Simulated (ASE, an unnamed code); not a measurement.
**A script that builds rock-salt LiH, size series (1000 atoms)**

The cell is an input for a DFT calculation. Recipe: rock-salt LiH (a = 4.083 Å), 5 x 5 x 5 conventional cells; ideal positions.

**Question.** Write an ASE script that builds it.

build.py (ASE 3.29.0):

```python
from ase.build import bulk

u = bulk('LiH', 'rocksalt', a=4.083, cubic=True)
atoms = u.repeat([5, 5, 5])
atoms.wrap()
atoms.write('structure.xyz')
print(atoms.get_chemical_formula(), len(atoms), 'atoms; cell', atoms.cell.cellpar().round(3))
```

```console
$ python build.py
H500Li500 1000 atoms; cell [20.415 20.415 20.415 90.    90.    90.   ]
```

The cell holds 1000 atoms: 500 Li and 500 H. Cell: a = 20.415 Å, b = 20.415 Å, c = 20.415 Å, α = 90.0°, β = 90.0°, γ = 90.0°. It derives from LiH (rock-salt), repeated 5×5×5.

Bonds by pair of elements; cutoffs follow the first minimum of g(r), held within bounds set by covalent radii, and pairs that aren't listed don't count as bonded:

```tsv
pair A-B	cutoff (Å)	bonds	mean length (Å)	spread (Å)	shortest (Å)	B about A	A about B
H-Li	2.31	3000	2.04	0	2.04	6	6
```

How many atoms have how many bonded neighbours:

```tsv
element	mean	6
H	6	500
Li	6	500
```

Wall times of the underlying runs (LiH, 1000 atoms), on shared hosts:

| program | run | level | k-mesh | cutoff | hardware | wall time |
| --- | --- | --- | --- | --- | --- | --- |
| ASE | building the cell | – | – | – | 1 thread of Intel Xeon at 2.80GHz (Skylake/Cascade Lake) | 1.4 s |
| unnamed code | SCF and DOS | PBE | 1×1×1 | 420 eV | 1 × NVIDIA GB200 with 32 threads of Arm Neoverse V2 | 13 s |

[Logs are printed without paths, hosts, clocks, repeated set-up lines and the standing remarks that a program may print on its own settings, such as how far it seeks lower states.]

[Hosts, paths, dates, database ids (printed as entryN), source tags and the programs' standing remarks are cut or masked in the printed files.]
